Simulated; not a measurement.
```
! title: Bi2Te2Se quintuple layer monolayer in a perpendicular field
! method: plane-wave DFT, PBE-D3(BJ), built-in PAW (and 1 further level or step)
! program: unnamed code
! settings of one run: cutoff 420 eV, 12×12×1 k-mesh, smearing width 0.02585 eV, 1 layers, stack Bi2Te2Se quintuple layer monolayer
! cost: 4 runs, 66 s in all on 4 threads of Intel Xeon 6975P-C (Granite Rapids), shared host (the runs of this entry)
! notes: The program’s warnings: xc potential rough in thin density. Semilocal functionals give gaps that are too small, and excitons are not included. Spin-orbit coupling is left out, which matters for the bands of elements this heavy.
! gap without field: 0.921 eV
! ionisation energy, upper face: 5.38 eV
! electron affinity, upper face: 4.45 eV
! equivalent conductor thickness, atoms held: 9.64 Å
CELL_PARAMETERS angstrom
4.27254 0.00000 0.00000
-2.13627 3.70013 0.00000
0.00000 0.00000 25.26491
ATOMIC_POSITIONS crystal
Te 0.33333 0.66667 0.35623
Bi 0.66667 0.33333 0.42668
Se 0.00000 0.00000 0.50000
Bi 0.33333 0.66667 0.57332
Te 0.66667 0.33333 0.64377
```

[Logs are printed without paths, hosts, clocks, repeated set-up lines and the standing remarks that a program may print on its own settings, such as how far it seeks lower states.]

[Hosts, paths, dates, database ids (printed as entryN), source tags and the programs' standing remarks are cut or masked in the printed files.]

[Maps of the electrostatic potential energy from the program leave out the sawtooth potential of an applied field or a dipole correction, so their vacuum need not be flat; planar profiles and work functions include it.]
